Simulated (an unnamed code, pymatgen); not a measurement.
**Ca₃RuS₄: diffraction from a script**

Wanted: positions, intensities and indices of the lines of Ca3RuS4. A made-up structure: cell and coordinates come from a PBE relaxation of a made-up starting structure.

Library: pymatgen 2026.9.24; kinematic powder X-ray diffraction, neutral independent atoms without anomalous dispersion, Lorentz-polarisation factor of an unpolarised beam without monochromator. For the neutron runs: kinematic powder neutron diffraction, constant wavelength, bound coherent scattering lengths of natural elements, Lorentz factor 1/(sin² θ cos θ), nuclear scattering alone.

## Run 1: Cu Kα1 X-rays, λ = 1.54056 Å

Contents of run.py:

```python
from pymatgen.analysis.diffraction.xrd import XRDCalculator
from pymatgen.core import Lattice, Structure

s = Structure.from_spacegroup(
    "Pmmm", Lattice.orthorhombic(3.89549, 5.53652, 7.61322),
    ["Ru", "Ca", "Ca", "S", "S", "S"],
    [[0, 0.5, 0],
     [0.5, 0, 0.75993],
     [0, 0.5, 0.5],
     [0.5, 0.5, 0.20727],
     [0, 0, 0],
     [0, 0, 0.5]], tol=1e-3)
print(s.composition.formula, "|", len(s), "sites | density %.3f g/cm^3" % s.density)
calc = XRDCalculator(wavelength="CuKa1", debye_waller_factors={"Ru": 0.33, "Ca": 0.29, "S": 0.45})
pat = calc.get_pattern(s, two_theta_range=(10, 50))
print("2theta      d       I   hkl x multiplicity")
for tt, d, i, hkls in zip(pat.x, pat.d_hkls, pat.y, pat.hkls):
    if i >= 1:
        print("%7.3f %7.4f %7.2f  " % (tt, d, i) + " ".join("(" + " ".join(map(str, h["hkl"])) + ")x%d" % h["multiplicity"] for h in hkls))
```

```console
$ python run.py
```

```text
Ca3 Ru1 S4 | 8 sites | density 3.535 g/cm^3
2theta      d       I   hkl x multiplicity
 11.614  7.6132   34.38  (0 0 1)x2
 15.995  5.5365    8.50  (0 1 0)x2
 19.811  4.4777   15.74  (0 1 1)x4
 22.809  3.8955    3.76  (1 0 0)x2
 23.349  3.8066    4.90  (0 0 2)x2
 25.667  3.4679    2.07  (1 0 1)x4
 27.983  3.1859   11.38  (1 1 0)x4
 28.431  3.1367   13.09  (0 1 2)x4
 30.389  2.9390    4.58  (1 1 1)x8
 32.312  2.7683   55.59  (0 2 0)x2
 32.870  2.7226  100.00  (1 0 2)x4
 34.444  2.6016    4.91  (0 2 1)x4
 36.756  2.4431    3.24  (1 1 2)x8
 39.919  2.2565    1.74  (1 2 0)x4
 40.248  2.2388    2.28  (0 2 2)x4
 41.714  2.1635    1.27  (1 2 1)x8
 42.478  2.1263    5.79  (1 0 3)x4
 45.667  1.9850    5.22  (1 1 3)x8
 46.591  1.9477   17.91  (2 0 0)x2
 46.760  1.9411   67.04  (1 2 2)x8
 47.745  1.9033   13.39  (0 0 4)x2
 48.185  1.8870    1.84  (2 0 1)x4
```

Time and hardware: 1.1 s on 4 threads of Intel(R) Xeon(R) Platinum 8375C CPU @ 2.90GHz (Ice Lake), with other jobs on the host, peak memory 0.17 GiB.

22 lines are printed; the strongest is 102 at 32.87° (d = 2.723 Å).

## Run 2: neutrons of λ = 1.909 Å

Contents of POSCAR:

```
sample
1.0
    3.8954874000     0.0000000000     0.0000000000
    0.0000000000     5.5365246300     0.0000000000
    0.0000000000     0.0000000000     7.6132162900
Ru Ca S
1 3 4
Direct
0.00000000 0.50000000 0.00000000
0.50000000 0.00000000 0.75993000
0.00000000 0.50000000 0.50000000
0.50000000 0.00000000 0.24007000
0.50000000 0.50000000 0.20727000
0.00000000 0.00000000 0.00000000
0.50000000 0.50000000 0.79273000
0.00000000 0.00000000 0.50000000
```

Contents of run.py:

```python
from pymatgen.analysis.diffraction.neutron import NDCalculator
from pymatgen.core import Structure

s = Structure.from_file("POSCAR")
print(s.composition.formula, "|", len(s), "sites | density %.3f g/cm^3" % s.density)
calc = NDCalculator(wavelength=1.909, debye_waller_factors={"Ru": 1.16, "Ca": 1.36, "S": 1.41})
pat = calc.get_pattern(s, two_theta_range=(10, 55))
from math import pi
print("  2theta        Q        d        I  hkl")
for tt, d, i, hkls in zip(pat.x, pat.d_hkls, pat.y, pat.hkls):
    if i >= 0.5:
        print(f"{tt:8.3f} {2 * pi / d:8.4f} {d:8.4f} {i:8.2f}  " + " ".join("(" + " ".join(map(str, h["hkl"])) + ")x%d" % h["multiplicity"] for h in hkls))
```

```console
$ python run.py
```

```text
Ca3 Ru1 S4 | 8 sites | density 3.535 g/cm^3
  2theta        Q        d        I  hkl
  14.405   0.8253   7.6132     7.83  (0 0 1)x2
  19.855   1.1349   5.5365     1.15  (0 1 0)x2
  24.616   1.4032   4.4777     2.93  (0 1 1)x4
  28.367   1.6129   3.8955     0.57  (1 0 0)x2
  29.044   1.6506   3.8066     1.03  (0 0 2)x2
  34.867   1.9722   3.1859    13.17  (1 1 0)x4
  35.432   2.0031   3.1367    14.72  (0 1 2)x4
  40.339   2.2697   2.7683    54.62  (0 2 0)x2
  41.047   2.3078   2.7226   100.00  (1 0 2)x4
  43.048   2.4151   2.6016     1.82  (0 2 1)x4
  44.187   2.4759   2.5377     0.52  (0 0 3)x2
  50.471   2.8064   2.2388     0.72  (0 2 2)x4
  53.346   2.9549   2.1263     4.09  (1 0 3)x4
```

Run time: 1.4 s on 4 threads of Intel(R) Xeon(R) Platinum 8375C CPU @ 2.90GHz (Ice Lake) (shared host), peak memory 0.17 GiB.

13 lines are printed; the strongest is 102 at 41.05° (d = 2.723 Å).

**Reading.** The cell of run 1 is orthorhombic, Pmmm. In the true structure no condition holds for general hkl: the lattice is primitive. The space group sets no further condition on zones or rows. Absences alone leave P222, P2mm, Pm2m, Pmm2 and Pmmm; intensities must choose among them.

[Logs are printed without paths, hosts, clocks, repeated set-up lines and the standing remarks that a program may print on its own settings, such as how far it seeks lower states.]

[A formula made up here can match a known compound.]
